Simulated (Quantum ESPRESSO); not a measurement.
# Collinear magnetic orders of Cobalt with Quantum ESPRESSO

Aim: find out which collinear order of Cobalt costs least.

Method: PBEsol; plane waves with GBRV 1.5 PBEsol potentials, no spin-orbit coupling, in Quantum ESPRESSO 7.5.

## 1. Starting point

The structure is hexagonal, space group P6_3/mmc (No. 194). Conventional cell: a = 2.507 Å, b = 2.507 Å, c = 4.070 Å, α = 90.00°, β = 90.00°, γ = 120.00°. Nearest to Co lie 12 Co at 2.50 to 2.51 Å.

The cell comes from the Crystallography Open Database.

## 2. Start 1: ferro ++

The signs are those of the starting moments on the seeded atoms, the atoms that are given a moment.

File pw.in:

```
&CONTROL
  calculation = 'scf'
  prefix = 'pwscf'
  outdir = './tmp'
  pseudo_dir = './pseudo'
  disk_io = 'nowf'
/
&SYSTEM
  ibrav = 0
  celldm(1) = 8
  nat = 2
  ntyp = 1
  ecutwfc = 40
  ecutrho = 280
  nbnd = 26
  occupations = 'smearing'
  smearing = 'fd'
  degauss = 0.00734986
  nspin = 2
  starting_magnetization(1) = 0.1176
/
&ELECTRONS
  conv_thr = 4d-09
  electron_maxstep = 150
  mixing_beta = 0.3
/
ATOMIC_SPECIES
Co     58.9332 co_pbesol_v1.2.uspp.F.UPF
CELL_PARAMETERS alat
   0.5922874106108    0.0000000000000    0.0000000000000
  -0.2961437053054    0.5129359439191    0.0000000000000
   0.0000000000000    0.0000000000000    0.9613745443268
ATOMIC_POSITIONS crystal
Co      0.3333333333    0.6666666667    0.2500000000
Co      0.6666666667    0.3333333333    0.7500000000
K_POINTS automatic
18 18 10 0 0 0
```

Launch:

```console
> OMP_NUM_THREADS=1 mpirun -n 4 pw.x -nk 4 -in pw.in > pw.out
```

The program printed:

```text
Program PWSCF v.7.5 starts

     Message from routine setup:
     using ibrav=0 with symmetry is DISCOURAGED, use correct ibrav instead

     K-points division:     npool     =       4
     Subspace diagonalization in iterative solution of the eigenvalue problem:

     G-vector sticks info
     --------------------
     sticks:   dense  smooth     PW     G-vecs:    dense   smooth      PW
     Sum         433     253     85                11825     5191     989

     Using Slab Decomposition

     bravais-lattice index     =            0
     lattice parameter (alat)  =       8.0000  a.u.
     unit-cell volume          =     149.5403 (a.u.)^3
     number of atoms/cell      =            2
     number of atomic types    =            1
     number of electrons       =        34.00
     number of Kohn-Sham states=           26
     kinetic-energy cutoff     =      40.0000  Ry
     charge density cutoff     =     280.0000  Ry
     scf convergence threshold =      4.0E-09
     mixing beta               =       0.3000
     number of iterations used =            8  plain     mixing
     Exchange-correlation= SLA  PW   PSX  PSC
                           (   1   4  10   8   0   0   0)

     celldm(1)=   8.000000  celldm(2)=   0.000000  celldm(3)=   0.000000
     celldm(4)=   0.000000  celldm(5)=   0.000000  celldm(6)=   0.000000

     crystal axes: (cart. coord. in units of alat)
               a(1) = (   0.592287   0.000000   0.000000 )
               a(2) = (  -0.296144   0.512936   0.000000 )
               a(3) = (   0.000000   0.000000   0.961375 )

     reciprocal axes: (cart. coord. in units 2 pi/alat)
               b(1) = (  1.688370  0.974781 -0.000000 )
               b(2) = (  0.000000  1.949561  0.000000 )
               b(3) = (  0.000000 -0.000000  1.040177 )

     PseudoPot. # 1 for Co read from file:
     co_pbesol_v1.2.uspp.F.UPF
     Pseudo is Ultrasoft + core correction, Zval = 17.0
     Generated by new atomic code, or converted to UPF format
     Using radial grid of  863 points,  6 beta functions with:
                l(1) =   0
                l(2) =   0
                l(3) =   1
                l(4) =   1
                l(5) =   2
                l(6) =   2
     Q(r) pseudized with  8 coefficients,  rinner =    1.200   1.200   1.200
                                                       1.200   1.200

     atomic species   valence    mass     pseudopotential
     Co               17.00    58.93320     Co( 1.00)

     Starting magnetic structure
     atomic species   magnetization
     Co              0.118

     24 Sym. Ops., with inversion, found (12 have fractional translation)

   Cartesian axes

     site n.     atom                  positions (alat units)
         1        Co     tau(   1) = (  -0.0000000   0.3419573   0.2403436  )
         2        Co     tau(   2) = (   0.2961437   0.1709786   0.7210309  )

     number of k points=   222  Fermi-Dirac smearing, width (Ry)=  0.0073

     Number of k-points >= 100: set verbosity='high' to print them.

     Dense  grid:    11825 G-vectors     FFT dimensions: (  25,  25,  48)

     Smooth grid:     5191 G-vectors     FFT dimensions: (  20,  20,  32)

     Check: negative core charge=   -0.000055
     Generating pointlists ...
     new r_m :   0.2433 (alat units)  1.9467 (a.u.) for type    1

     Initial potential from superposition of free atoms

     starting charge      32.0000, renormalised to      34.0000
     Starting wfcs are   26 randomized atomic wfcs

     Self-consistent Calculation

     iteration #  1     ecut=    40.00 Ry     beta= 0.30
     Davidson diagonalization with overlap
     ethr =  1.00E-02,  avg # of iterations =  4.7

     total energy              =    -593.28155687 Ry
     estimated scf accuracy    <      14.95508473 Ry

     total magnetization       =     2.13 Bohr mag/cell
     absolute magnetization    =     2.18 Bohr mag/cell

     iteration #  2     ecut=    40.00 Ry     beta= 0.30
     Davidson diagonalization with overlap
     ethr =  1.00E-02,  avg # of iterations =  2.3

     total energy              =    -596.42195862 Ry
     estimated scf accuracy    <       0.67520540 Ry

     total magnetization       =     3.12 Bohr mag/cell
     absolute magnetization    =     3.27 Bohr mag/cell

     iteration #  3     ecut=    40.00 Ry     beta= 0.30
     Davidson diagonalization with overlap
     ethr =  1.99E-03,  avg # of iterations =  1.3

     total energy              =    -596.54135020 Ry
     estimated scf accuracy    <       0.00933560 Ry

     total magnetization       =     3.27 Bohr mag/cell
     absolute magnetization    =     3.46 Bohr mag/cell

     [... further iterations left out ...]

     iteration #  8     ecut=    40.00 Ry     beta= 0.30
     Davidson diagonalization with overlap
     ethr =  5.67E-08,  avg # of iterations =  1.2

     total energy              =    -596.54366011 Ry
     estimated scf accuracy    <       0.00000400 Ry

     total magnetization       =     3.30 Bohr mag/cell
     absolute magnetization    =     3.64 Bohr mag/cell

     iteration #  9     ecut=    40.00 Ry     beta= 0.30
     Davidson diagonalization with overlap
     ethr =  1.18E-08,  avg # of iterations =  2.0

     total energy              =    -596.54366159 Ry
     estimated scf accuracy    <       0.00000025 Ry

     total magnetization       =     3.30 Bohr mag/cell
     absolute magnetization    =     3.65 Bohr mag/cell

     iteration # 10     ecut=    40.00 Ry     beta= 0.30
     Davidson diagonalization with overlap
     ethr =  7.39E-10,  avg # of iterations =  2.0

     total energy              =    -596.54366168 Ry
     estimated scf accuracy    <       0.00000005 Ry

     total magnetization       =     3.30 Bohr mag/cell
     absolute magnetization    =     3.65 Bohr mag/cell

     iteration # 11     ecut=    40.00 Ry     beta= 0.30
     Davidson diagonalization with overlap
     ethr =  1.58E-10,  avg # of iterations =  1.6

     Magnetic moment per site  (integrated on atomic sphere of radius R)
     atom   1 (R=0.243)  charge= 15.6061  magn=  1.7310
     atom   2 (R=0.243)  charge= 15.6061  magn=  1.7310

     End of self-consistent calculation

     Number of k-points >= 100: set verbosity='high' to print the bands.

     the Fermi energy is    17.8662 ev

!    total energy              =    -596.54366173 Ry
     estimated scf accuracy    <          3.9E-10 Ry
     smearing contrib. (-TS)   =      -0.00457807 Ry
     internal energy E=F+TS    =    -596.53908367 Ry

     The total energy is F=E-TS. E is the sum of the following terms:
     one-electron contribution =    -313.43171830 Ry
     hartree contribution      =     177.79845502 Ry
     xc contribution           =     -64.65446032 Ry
     ewald contribution        =    -396.25136006 Ry

     total magnetization       =     3.31 Bohr mag/cell
     absolute magnetization    =     3.65 Bohr mag/cell

     convergence has been achieved in  11 iterations

=------------------------------------------------------------------------------=
   JOB DONE.
=------------------------------------------------------------------------------=
```

It took 43 s on 4 MPI ranks of Intel Xeon at 2.50GHz (Skylake/Cascade Lake), shared host; peak memory 0.37 GiB.

Spin moment in the atom's sphere by atom:

| atom | spin moment in the atom's sphere (μB) |
| --- | --- |
| Co1 | 1.73 |
| Co2 | 1.73 |

Read from the output:

```yaml
smearing_term_ts: 0.06229 eV
magnetization: 3.305 μB
absolute_magnetization: 3.65 μB
final_state: ferromagnetic
```

## 3. Start 2: antiferro q=(0,0,1/2) +−+−

The cell is doubled to 4 atoms to hold this order. The wavevector q is in fractions of the reciprocal vectors of the crystal's primitive cell, as the cells of these inputs are built from it; moments change sign between cells as cos(2π q·R).

File pw.in:

```
&CONTROL
  calculation = 'scf'
  prefix = 'pwscf'
  outdir = './tmp'
  pseudo_dir = './pseudo'
  disk_io = 'nowf'
/
&SYSTEM
  ibrav = 0
  celldm(1) = 8
  nat = 4
  ntyp = 2
  ecutwfc = 40
  ecutrho = 280
  nbnd = 44
  occupations = 'smearing'
  smearing = 'fd'
  degauss = 0.00734986
  nspin = 2
  starting_magnetization(1) = 0.1176
  starting_magnetization(2) = -0.1176
/
&ELECTRONS
  conv_thr = 8d-09
  electron_maxstep = 150
  mixing_beta = 0.3
/
ATOMIC_SPECIES
Co1    58.9332 co_pbesol_v1.2.uspp.F.UPF
Co2    58.9332 co_pbesol_v1.2.uspp.F.UPF
CELL_PARAMETERS alat
   0.5922874106108    0.0000000000000    0.0000000000000
  -0.2961437053054    0.5129359439191    0.0000000000000
   0.0000000000000    0.0000000000000    1.9227490886536
ATOMIC_POSITIONS crystal
Co1     0.3333333333    0.6666666667    0.1250000000
Co2     0.3333333333    0.6666666667    0.6250000000
Co1     0.6666666667    0.3333333333    0.3750000000
Co2     0.6666666667    0.3333333333    0.8750000000
K_POINTS automatic
18 18 5 0 0 0
```

The program printed:

```text
[banner, memory and clock lines left out]
Program PWSCF v.7.5 starts

     Message from routine setup:
     using ibrav=0 with symmetry is DISCOURAGED, use correct ibrav instead

     bravais-lattice index     =            0
     lattice parameter (alat)  =       8.0000  a.u.
     unit-cell volume          =     299.0806 (a.u.)^3
     number of atoms/cell      =            4
     number of atomic types    =            2
     number of electrons       =        68.00
     number of Kohn-Sham states=           44
     kinetic-energy cutoff     =      40.0000  Ry
     charge density cutoff     =     280.0000  Ry
     scf convergence threshold =      8.0E-09
     mixing beta               =       0.3000
     number of iterations used =            8  plain     mixing
     Exchange-correlation= SLA  PW   PSX  PSC
                           (   1   4  10   8   0   0   0)

     celldm(1)=   8.000000  celldm(2)=   0.000000  celldm(3)=   0.000000
     celldm(4)=   0.000000  celldm(5)=   0.000000  celldm(6)=   0.000000

     crystal axes: (cart. coord. in units of alat)
               a(1) = (   0.592287   0.000000   0.000000 )
               a(2) = (  -0.296144   0.512936   0.000000 )
               a(3) = (   0.000000   0.000000   1.922749 )

     reciprocal axes: (cart. coord. in units 2 pi/alat)
               b(1) = (  1.688370  0.974781 -0.000000 )
               b(2) = (  0.000000  1.949561  0.000000 )
               b(3) = (  0.000000 -0.000000  0.520089 )

     PseudoPot. # 1 for Co read from file:
     co_pbesol_v1.2.uspp.F.UPF
     Pseudo is Ultrasoft + core correction, Zval = 17.0

     PseudoPot. # 2 for Co read from file:
     co_pbesol_v1.2.uspp.F.UPF
     Pseudo is Ultrasoft + core correction, Zval = 17.0

     atomic species   valence    mass     pseudopotential
     Co1              17.00    58.93320     Co( 1.00)
     Co2              17.00    58.93320     Co( 1.00)

     Starting magnetic structure
     atomic species   magnetization
     Co1             0.118
     Co2            -0.118

     12 Sym. Ops., with inversion, found ( 6 have fractional translation)

   Cartesian axes

     site n.     atom                  positions (alat units)
         1        Co1    tau(   1) = (  -0.0000000   0.3419573   0.2403436  )
         2        Co2    tau(   2) = (  -0.0000000   0.3419573   1.2017182  )
         3        Co1    tau(   3) = (   0.2961437   0.1709786   0.7210309  )
         4        Co2    tau(   4) = (   0.2961437   0.1709786   1.6824055  )

     number of k points=   165  Fermi-Dirac smearing, width (Ry)=  0.0073

     Number of k-points >= 100: set verbosity='high' to print them.

     Dense  grid:    23685 G-vectors     FFT dimensions: (  25,  25,  90)

     Smooth grid:    10285 G-vectors     FFT dimensions: (  20,  20,  64)

     Check: negative core charge=   -0.000055
     Generating pointlists ...
     new r_m :   0.2433 (alat units)  1.9467 (a.u.) for type    1
     new r_m :   0.2433 (alat units)  1.9467 (a.u.) for type    2

     Initial potential from superposition of free atoms

     starting charge      64.0000, renormalised to      68.0000
     Starting wfcs are   52 randomized atomic wfcs

     Self-consistent Calculation

     iteration #  1     ecut=    40.00 Ry     beta= 0.30
     Davidson diagonalization with overlap
     ethr =  1.00E-02,  avg # of iterations =  2.7

     total energy              =   -1186.96342747 Ry
     estimated scf accuracy    <      28.98632474 Ry

     total magnetization       =     0.00 Bohr mag/cell
     absolute magnetization    =     4.46 Bohr mag/cell

     iteration #  2     ecut=    40.00 Ry     beta= 0.30
     Davidson diagonalization with overlap
     ethr =  1.00E-02,  avg # of iterations =  3.0

     total energy              =   -1192.84374770 Ry
     estimated scf accuracy    <       1.09809639 Ry

     total magnetization       =     0.00 Bohr mag/cell
     absolute magnetization    =     6.27 Bohr mag/cell

     [... further iterations left out ...]

     iteration # 12     ecut=    40.00 Ry     beta= 0.30
     Davidson diagonalization with overlap
     ethr =  1.33E-09,  avg # of iterations =  2.0

     total energy              =   -1193.05004762 Ry
     estimated scf accuracy    <       0.00000011 Ry

     total magnetization       =     0.00 Bohr mag/cell
     absolute magnetization    =     6.51 Bohr mag/cell

     iteration # 13     ecut=    40.00 Ry     beta= 0.30
     Davidson diagonalization with overlap
     ethr =  1.58E-10,  avg # of iterations =  2.0

     Magnetic moment per site  (integrated on atomic sphere of radius R)
     atom   1 (R=0.243)  charge= 15.6058  magn=  1.5703
     atom   2 (R=0.243)  charge= 15.6058  magn= -1.5703
     atom   3 (R=0.243)  charge= 15.6058  magn=  1.5703
     atom   4 (R=0.243)  charge= 15.6058  magn= -1.5703

     End of self-consistent calculation

     Number of k-points >= 100: set verbosity='high' to print the bands.

     the Fermi energy is    17.8979 ev

!    total energy              =   -1193.05004766 Ry
     estimated scf accuracy    <          4.9E-09 Ry
     smearing contrib. (-TS)   =      -0.01252894 Ry
     internal energy E=F+TS    =   -1193.03751872 Ry

     The total energy is F=E-TS. E is the sum of the following terms:
     one-electron contribution =    -626.78747625 Ry
     hartree contribution      =     355.48869279 Ry
     xc contribution           =    -129.23601513 Ry
     ewald contribution        =    -792.50272013 Ry

     total magnetization       =     0.00 Bohr mag/cell
     absolute magnetization    =     6.51 Bohr mag/cell

     convergence has been achieved in  13 iterations
```

The job ended after 2.9 min (4 MPI ranks; peak memory 0.62 GiB; 11 min of CPU time).

Spin moment in the atom's sphere by atom:

| atom | spin moment in the atom's sphere (μB) |
| --- | --- |
| Co1 | 1.57 |
| Co2 | -1.57 |
| Co3 | 1.57 |
| Co4 | -1.57 |

Numbers from this step:

```yaml
smearing_term_ts: 0.1705 eV
magnetization: 0 μB
absolute_magnetization: 6.506 μB
final_state: antiferromagnetic
```

[end of part 1 of 2]

[Logs and program files are shortened in this print: banners, set-up blocks, solver, clock and traceback lines can be left out without a mark of their own.]

[Logs are printed without paths, hosts, clocks, repeated set-up lines and the standing remarks that a program may print on its own settings, such as how far it seeks lower states.]

[Hosts, paths, dates, database ids (printed as entryN), source tags and the programs' standing remarks are cut or masked in the printed files.]

[Where a cell is said to come from a database of computed structures, the database is the Materials Project.]
